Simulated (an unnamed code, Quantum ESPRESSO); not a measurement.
# Na(110), 5 layers, one monolayer of P on longbridge sites: vacuum level and surface dipole, part 3 of 6

Aim: the work function of each face of Na(110), 5 layers, one monolayer of P on longbridge sites, and how it moves with functional, pseudopotentials and boundary condition.

Quantum ESPRESSO 7.5; plane-wave DFT, PBE, GBRV ultrasoft pseudopotentials; geometry and cross-check by the unnamed code with PAW datasets.

So far. Step 4 (Electrostatic potential): The vacuum is flat to 1.4 meV/Å, so its level is well defined. Inside the slab the curve depends on the local part of the pseudopotentials; only the vacuum level has a meaning of its own. Step 5 (Macroscopic average): Where the running mean is not flat inside, average.x's window, rounded to the grid, doesn't match the spacings there.

### Step 6. Valence density

plot_num = 0 writes the valence density.

The input, rho.in:

```
&inputpp
  prefix = 'scf'
  outdir = './out'
  filplot = 'rho.dat'
  plot_num = 0
/
```

Started as:

```console
OMP_NUM_THREADS=1 mpirun -n 4 pp.x -in rho.in > rho.out
```

What it wrote:

```text
[banner, memory and clock lines left out]
Program POST-PROC v.7.5 starts

          URL

     ./out/scf.save/

     IMPORTANT: XC functional enforced from input :
     Exchange-correlation= PBE
                           (   1   4   3   4   0   0   0)
     Any further DFT definition will be discarded
     Please, verify this is what you really want

     negative rho (up, down):  9.406E-05 0.000E+00

     Adding external electric field

     Computed dipole along edir(3) :
        Dipole               -0.4329 Ry au,         -1.1004 Debye
        Dipole field         -0.0021 Ry au,

        Potential amp.        0.2312 Ry
        Total length         56.1734 bohr

     Calling punch_plot, plot_num =   0
     Writing data to file  rho.dat
     Message from routine chdens:
     namelist plot not found or invalid, exiting
```

Numbers from this step:

* electrons by integration: 50.00 e

The valence density, planar mean oscillates, so the rows of the table below give means over windows of 2.92 Å about each position, cut where the curve ends. Its maxima inside the range that stand out by 2 % of the span (Å: e/Å³): 8.3: 1.02, 11.2: 1.01, 14.3: 1.01, 17.2: 1.03, 20.1: 1.05, 21.7: 0.224. Its minima: 10.0: 0.0295, 12.8: 0.0297, 15.7: 0.0308, 18.7: 0.0243, 20.8: 0.162.

Mean over planes. Valence density, planar mean against z; means over each step:

```tsv
z (Å)	valence density, planar mean (e/Å³)
1.46	3.0e-6
4.38	6.2e-4
7.30	0.222
10.22	0.238
13.14	0.234
16.06	0.244
18.98	0.252
21.90	0.162
24.82	0.00193
27.74	0
```

Valence density in the ca plane at fractional y = 0.500, with atoms of Na and P within 0.2 Å of it. It is the smooth field of the valence electrons, not physical close to the nuclei.

Ten steps, logarithmic in the rise over the least value, from '0' (0 e/Å³) to '9' (24 e/Å³), each cell a mean:
```
00000000000000000000000000000000000000000000
00000000000000000000000111100000000000000000
00000000000121000000001222210000000000000000
00000000001575100000012222221000000000000000
00000000002798300000012233221000000000000000
00000000002687200000012222221000000000000000
00000000000243100000011222210000000000000000
00000000000000000000001111100000000000000000
00000000000000000000000010000000000000000000
00000000000000000000000000000000000000000000
```
Columns run along c (16.0 Å, from fractional 0.42 to 0.93 of the cell), rows up along a (3.7 Å). Atoms in or near the plane, at fractional coordinates: Na at (0.56, 0.50), P at (0.70, 0.50).

The density integrates to 50.000 electrons, as the 50 of the input ask.

### Step 7. Projected density of states

projwfc.x splits the states by atom and orbital; the spilling says how much the atomic basis misses.

The input, pdos.in:

```
&projwfc
  prefix = 'scf'
  outdir = './out'
  filpdos = 'pdos'
  Emin = -9.203
  Emax = 2.797
  DeltaE = 0.1
  ngauss = 0
  degauss = 0.01
/
```

Started as:

```console
OMP_NUM_THREADS=1 mpirun -n 4 projwfc.x -in pdos.in > pdos.out
```

What it wrote:

```text
[banner, memory and clock lines left out]
Program PROJWFC v.7.5 starts

          URL

     ./out/scf.save/

     IMPORTANT: XC functional enforced from input :
     Exchange-correlation= PBE
                           (   1   4   3   4   0   0   0)
     Any further DFT definition will be discarded
     Please, verify this is what you really want

     negative rho (up, down):  9.406E-05 0.000E+00

     Adding external electric field

     Computed dipole along edir(3) :
        Dipole               -0.4329 Ry au,         -1.1004 Debye
        Dipole field         -0.0021 Ry au,

        Potential amp.        0.2312 Ry
        Total length         56.1734 bohr

     Gaussian broadening (read from input): ngauss,degauss=   0    0.010000

     Calling projwave ....
     one sub-group per band group will be used

     linear algebra parallelized on   4 procs

  Problem Sizes
  natomwfc =           29
  nx       =           15
  nbnd     =           30
  nkstot   =           34
  npwx     =         2965
  nkb      =           83

     Atomic states used for projection
     (read from pseudopotential files):

     state #   1: atom   1 (Na ), wfc  1 (l=0 m= 1)
     state #   2: atom   1 (Na ), wfc  2 (l=1 m= 1)
     state #   3: atom   1 (Na ), wfc  2 (l=1 m= 2)
     state #   4: atom   1 (Na ), wfc  2 (l=1 m= 3)
     state #   5: atom   1 (Na ), wfc  3 (l=0 m= 1)
     state #   6: atom   2 (Na ), wfc  1 (l=0 m= 1)
     state #   7: atom   2 (Na ), wfc  2 (l=1 m= 1)
     state #   8: atom   2 (Na ), wfc  2 (l=1 m= 2)
     state #   9: atom   2 (Na ), wfc  2 (l=1 m= 3)
     state #  10: atom   2 (Na ), wfc  3 (l=0 m= 1)
     state #  11: atom   3 (Na ), wfc  1 (l=0 m= 1)
     state #  12: atom   3 (Na ), wfc  2 (l=1 m= 1)
     state #  13: atom   3 (Na ), wfc  2 (l=1 m= 2)
     state #  14: atom   3 (Na ), wfc  2 (l=1 m= 3)
     state #  15: atom   3 (Na ), wfc  3 (l=0 m= 1)
     state #  16: atom   4 (Na ), wfc  1 (l=0 m= 1)
     state #  17: atom   4 (Na ), wfc  2 (l=1 m= 1)
     state #  18: atom   4 (Na ), wfc  2 (l=1 m= 2)
     state #  19: atom   4 (Na ), wfc  2 (l=1 m= 3)
     state #  20: atom   4 (Na ), wfc  3 (l=0 m= 1)
     state #  21: atom   5 (Na ), wfc  1 (l=0 m= 1)
     state #  22: atom   5 (Na ), wfc  2 (l=1 m= 1)
     state #  23: atom   5 (Na ), wfc  2 (l=1 m= 2)
     state #  24: atom   5 (Na ), wfc  2 (l=1 m= 3)
     state #  25: atom   5 (Na ), wfc  3 (l=0 m= 1)
     state #  26: atom   6 (P  ), wfc  1 (l=0 m= 1)
     state #  27: atom   6 (P  ), wfc  2 (l=1 m= 1)
     state #  28: atom   6 (P  ), wfc  2 (l=1 m= 2)
     state #  29: atom   6 (P  ), wfc  2 (l=1 m= 3)

[... projections of each state ...]
Lowdin Charges:

     Atom #   1: total charge =   8.9638, s =  2.9645,
     Atom #   1: total charge =   8.9638, p =  5.9993, pz=  1.9998, px=  1.9997, py=  1.9998,
     Atom #   2: total charge =   8.9572, s =  2.9578,
     Atom #   2: total charge =   8.9572, p =  5.9994, pz=  1.9998, px=  1.9998, py=  1.9998,
     Atom #   3: total charge =   8.9561, s =  2.9568,
     Atom #   3: total charge =   8.9561, p =  5.9993, pz=  1.9998, px=  1.9998, py=  1.9997,
     Atom #   4: total charge =   8.9581, s =  2.9592,
     Atom #   4: total charge =   8.9581, p =  5.9989, pz=  1.9995, px=  1.9997, py=  1.9997,
     Atom #   5: total charge =   8.5167, s =  2.5192,
     Atom #   5: total charge =   8.5167, p =  5.9976, pz=  1.9988, px=  1.9997, py=  1.9991,
     Atom #   6: total charge =   5.4183, s =  1.9150,
     Atom #   6: total charge =   5.4183, p =  3.5033, pz=  1.3586, px=  1.0070, py=  1.1376,
     Spilling Parameter:   0.0046
```

Numbers from this step:

| Property | Result |
| --- | --- |
| spilling of the projection | 0.0046 |

Projected DOS an atom over height of the atomic layer and energy from the Fermi level. Columns are the atomic layers from the bottom up.

Ten even steps from '_' (0.00 states/eV) to '@' (2.72 states/eV), each cell a mean:
```
__________==
........__==
........__++
........__@@
........__**
........__--
..........**
....__..__--
__..__..____
____________
____________
____________
____________
____________
____________
____________
____________
____________
____________
____________
____________
____________
```
Columns: height of the atomic layer (Å) from 8.3 to 21.7 (not evenly spaced); rows upwards: energy from the Fermi level (eV) from -8.00 to 1.20.

The atomic orbitals miss 0.5 % of the occupied states; for empty states the projections can miss much more.

### Step 8. Self-consistent run: open boundaries by the effective screening medium

Open boundaries by another road: assume_isolated = 'esm' with bc1, the slab centred on z = 0.

The input, esm.in:

```
&control
  prefix = 'esm'
  outdir = './out'
  pseudo_dir = './pseudo'
  calculation = 'scf'
  tprnfor = .true.
/
&system
  ibrav = 0
  nat = 6
  ntyp = 2
  ecutwfc = 40
  ecutrho = 200
  occupations = 'smearing'
  smearing = 'mv'
  degauss = 0.02
  assume_isolated = 'esm'
  esm_bc = 'bc1'
/
&electrons
  conv_thr = 1e-07
  mixing_beta = 0.4
  electron_maxstep = 120
  mixing_mode = 'local-TF'
/
ATOMIC_SPECIES
  Na  22.9898  na_pbe_v1.5.uspp.F.UPF
  P   30.9738  p_pbe_v1.5.uspp.F.UPF
CELL_PARAMETERS angstrom
  2.99106168440000 -2.11500000000000 0.00000000000000
  2.99106168440000 2.11500000000000 0.00000000000000
  0.00000000000000 0.00000000000000 30.96424673770000
ATOMIC_POSITIONS crystal
  Na  0.000000000000 0.000000000000 -0.217054129555
  Na  0.500000000000 0.500000000000 -0.120456860155
  Na  0.000000000000 0.000000000000 -0.023859590655
  Na  0.500000000000 0.500000000000 0.070435636198
  Na  0.000000000000 0.000000000000 0.163347588549
  P   0.500000000000 0.500000000000 0.217054129555
K_POINTS automatic
  8 8 1 0 0 0
```

Started as:

```console
OMP_NUM_THREADS=1 mpirun -n 4 pw.x -nk 4 -in esm.in > esm.out
```

What it wrote:

```text
[banner, memory and clock lines left out]
Program PWSCF v.7.5 starts
[citation notice left out]

[...]
Message from routine setup:
[...]
bravais-lattice index     =            0
     lattice parameter (alat)  =       6.9226  a.u.
     unit-cell volume          =    2643.7651 (a.u.)^3
     number of atoms/cell      =            6
     number of atomic types    =            2
     number of electrons       =        50.00
     number of Kohn-Sham states=           30
     kinetic-energy cutoff     =      40.0000  Ry
     charge density cutoff     =     200.0000  Ry
     scf convergence threshold =      1.0E-07
     mixing beta               =       0.4000
     number of iterations used =            8  local-TF  mixing
     Exchange-correlation=  SLA  PW   PBX  PBC
                           (   1   4   3   4   0   0   0)

     Effective Screening Medium Method
     Boundary Conditions: Vacuum-Slab-Vacuum
     total charge in unit cell        =   0.0000
     grid points for fit at edges     =        4

[...]
PseudoPot. # 1 for Na read from file:
     ./pseudo/na_pbe_v1.5.uspp.F.UPF
     Pseudo is Ultrasoft, Zval =  9.0
     Generated by new atomic code, or converted to UPF format
     Using radial grid of  819 points,  5 beta functions with:
                l(1) =   0
                l(2) =   0
                l(3) =   1
                l(4) =   1
                l(5) =   2
     Q(r) pseudized with  8 coefficients,  rinner =    1.250   1.250   1.250
                                                       1.250   1.250

     PseudoPot. # 2 for P  read from file:
     ./pseudo/p_pbe_v1.5.uspp.F.UPF
     Pseudo is Ultrasoft + core correction, Zval =  5.0
     Generated by new atomic code, or converted to UPF format
     Using radial grid of  903 points,  6 beta functions with:
                l(1) =   0
                l(2) =   0
                l(3) =   1
                l(4) =   1
                l(5) =   2
                l(6) =   2
     Q(r) pseudized with  8 coefficients,  rinner =    1.300   1.300   1.300
                                                       1.300   1.300

     atomic species   valence    mass     pseudopotential
     Na                9.00    22.98980     Na( 1.00)
     P                 5.00    30.97380     P ( 1.00)

      4 Sym. Ops. (no inversion) found

[...]
number of k points=    21  Marzari-Vanderbilt smearing, width (Ry)=  0.0200
[...]
Dense  grid:   126247 G-vectors     FFT dimensions: (  32,  32, 270)

     Smooth grid:    90165 G-vectors     FFT dimensions: (  27,  27, 240)

     Initial potential from superposition of free atoms

     starting charge      49.9684, renormalised to      50.0000

     negative rho (up, down):  6.668E-04 0.000E+00
     Starting wfcs are   29 randomized atomic wfcs +    1 random wfcs

     Self-consistent Calculation

     iteration #  1     ecut=    40.00 Ry     beta= 0.40
     Davidson diagonalization with overlap
     ethr =  1.00E-02,  avg # of iterations = 16.6

     negative rho (up, down):  3.694E-03 0.000E+00

     total energy              =    -491.95556018 Ry
     estimated scf accuracy    <       7.45170708 Ry

     iteration #  2     ecut=    40.00 Ry     beta= 0.40
[...]
negative rho (up, down):  1.220E-02 0.000E+00

[...]
total energy              =    -491.99148963 Ry
     estimated scf accuracy    <       1.04497582 Ry

     iteration #  3     ecut=    40.00 Ry     beta= 0.40
[...]
negative rho (up, down):  1.272E-02 0.000E+00

[...]
total energy              =    -492.02011429 Ry
     estimated scf accuracy    <       0.01357493 Ry

     iteration #  4     ecut=    40.00 Ry     beta= 0.40
[...]
c_bands:  3 eigenvalues not converged
     c_bands:  2 eigenvalues not converged
     c_bands:  5 eigenvalues not converged
     c_bands:  3 eigenvalues not converged
     c_bands:  2 eigenvalues not converged
[...]
negative rho (up, down):  1.353E-02 0.000E+00

[...]
total energy              =    -492.11140523 Ry
     estimated scf accuracy    <       0.32742820 Ry

     iteration #  5     ecut=    40.00 Ry     beta= 0.40
[...]
c_bands:  1 eigenvalues not converged
     c_bands:  1 eigenvalues not converged
     c_bands:  1 eigenvalues not converged
[...]
negative rho (up, down):  1.362E-02 0.000E+00

[...]
total energy              =    -492.11211603 Ry
     estimated scf accuracy    <       0.45879226 Ry

     iteration #  6     ecut=    40.00 Ry     beta= 0.40
[...]
negative rho (up, down):  8.643E-03 0.000E+00

[...]
total energy              =    -492.09322814 Ry
     estimated scf accuracy    <       0.45142890 Ry

[...]
iteration # 24     ecut=    40.00 Ry     beta= 0.40
[...]
negative rho (up, down):  5.278E-05 0.000E+00

[...]
total energy              =    -492.09017882 Ry
     estimated scf accuracy    <       0.00000042 Ry

     iteration # 25     ecut=    40.00 Ry     beta= 0.40
[...]
negative rho (up, down):  6.434E-05 0.000E+00

[...]
total energy              =    -492.09017307 Ry
     estimated scf accuracy    <       0.00000050 Ry

     iteration # 26     ecut=    40.00 Ry     beta= 0.40
[...]
negative rho (up, down):  7.886E-05 0.000E+00

[...]
total energy              =    -492.09016829 Ry
     estimated scf accuracy    <       0.00000019 Ry

     iteration # 27     ecut=    40.00 Ry     beta= 0.40
[...]
negative rho (up, down):  9.385E-05 0.000E+00

[...]
End of self-consistent calculation

          k = 0.0000 0.0000 0.0000 ( 11199 PWs)   bands (ev):

   -57.7492 -57.5820 -57.5486 -57.5255 -56.0860 -29.6797 -29.6537 -29.6525
   -29.5065 -29.4962 -29.4883 -29.4717 -29.4621 -29.4559 -29.4433 -29.4387
   -29.4325 -28.0449 -27.9957 -27.9943 -13.6568  -7.6098  -7.1473  -6.4409
    -5.7208  -4.7621  -3.7219  -3.3753  -2.6254  -2.3042

          k = 0.0765 0.1083 0.0000 ( 11228 PWs)   bands (ev):

   -57.7491 -57.5819 -57.5485 -57.5254 -56.0858 -29.6793 -29.6567 -29.6532
   -29.5059 -29.4983 -29.4899 -29.4712 -29.4643 -29.4575 -29.4431 -29.4406
   -29.4340 -28.0443 -27.9993 -27.9951 -13.5608  -7.4079  -6.9498  -6.2598
    -5.5570  -4.5924  -3.8884  -3.5339  -2.8725  -2.1146

[...]
the Fermi energy is    -4.4888 ev

!    total energy              =    -492.09016356 Ry
     estimated scf accuracy    <       0.00000003 Ry
     smearing contrib. (-TS)   =       0.00020209 Ry
     internal energy E=F+TS    =    -492.09036565 Ry

     The total energy is F=E-TS. E is the sum of the following terms:
     one-electron contribution =    6486.46529628 Ry
     hartree contribution      =   -3250.46658170 Ry
     xc contribution           =     -77.22560597 Ry
     ewald contribution        =   -3650.86347426 Ry

     convergence has been achieved in  27 iterations

     negative rho (up, down):  9.385E-05 0.000E+00

     Forces acting on atoms (cartesian axes, Ry/au):

     atom    1 type  1   force =     0.00000000    0.00000000    0.00102079
     atom    2 type  1   force =     0.00000000    0.00000000   -0.00044815
     atom    3 type  1   force =     0.00000000    0.00000000   -0.00073561
     atom    4 type  1   force =     0.00000000    0.00000000    0.00023811
     atom    5 type  1   force =     0.00000000    0.00000000   -0.00013983
     atom    6 type  2   force =     0.00000000    0.00000000    0.00001445

     Total force =     0.001364     Total SCF correction =     0.000525
     SCF correction compared to forces is large: reduce conv_thr to get better values

[...]
```

Numbers from this step:

| Property | Result |
| --- | --- |
| Fermi energy | -4.489 eV |
| vacuum line at the lower end of the cell, over the Fermi level | 2.838 eV |
| vacuum line at the upper end of the cell, over the Fermi level | 6.140 eV |

The potential energy, planar mean oscillates, so the rows of the table below give means over windows of 2.93 Å about each position, cut where the curve ends. Its maxima inside the range that stand out by 2 % of the span (Å: eV): -6.8: 23.4, -5.3: 1.84, -3.8: 23.4, -2.3: 1.84, -0.7: 23.5, 0.7: 1.75, 2.2: 23.6, 5.0: 25.2. Its minima: -7.6: 0.308, -6.0: 0.574, -4.5: 0.572, -3.0: 0.590, -1.5: 0.575, 0.0: 0.612, 1.4: 0.559, 3.0: 0.288, 6.7: -7.55.

Electrostatic potential energy of an electron; zero at the Fermi level. Potential energy, planar mean against z; means over each step:

```tsv
z (Å)	potential energy, planar mean (eV)
-14.02	2.84
-11.09	2.82
-8.16	4.97
-5.23	6.83
-2.30	6.87
0.63	7.38
3.56	7.89
6.49	2.59
9.42	6.01
12.35	6.14
15.28	6.14
```

The vacuum levels are read from the outermost 0.7 Å of the cell on either side.

The run needed 27 iterations to bring the estimated error under 1e-07 Ry; the largest force on any atom, held or free, is 0.03 eV/Å.

The upper level is 6.140 eV against 6.125 eV from the periodic run.

[end of part 3 of 6]

[Logs are printed without paths, hosts, clocks, repeated set-up lines and the standing remarks that a program may print on its own settings, such as how far it seeks lower states.]

[Hosts, paths, dates, database ids (printed as entryN), source tags and the programs' standing remarks are cut or masked in the printed files.]

[Maps of the electrostatic potential energy from the unnamed code leave out the sawtooth potential of an applied field or a dipole correction, so their vacuum need not be flat; planar profiles and work functions include it.]
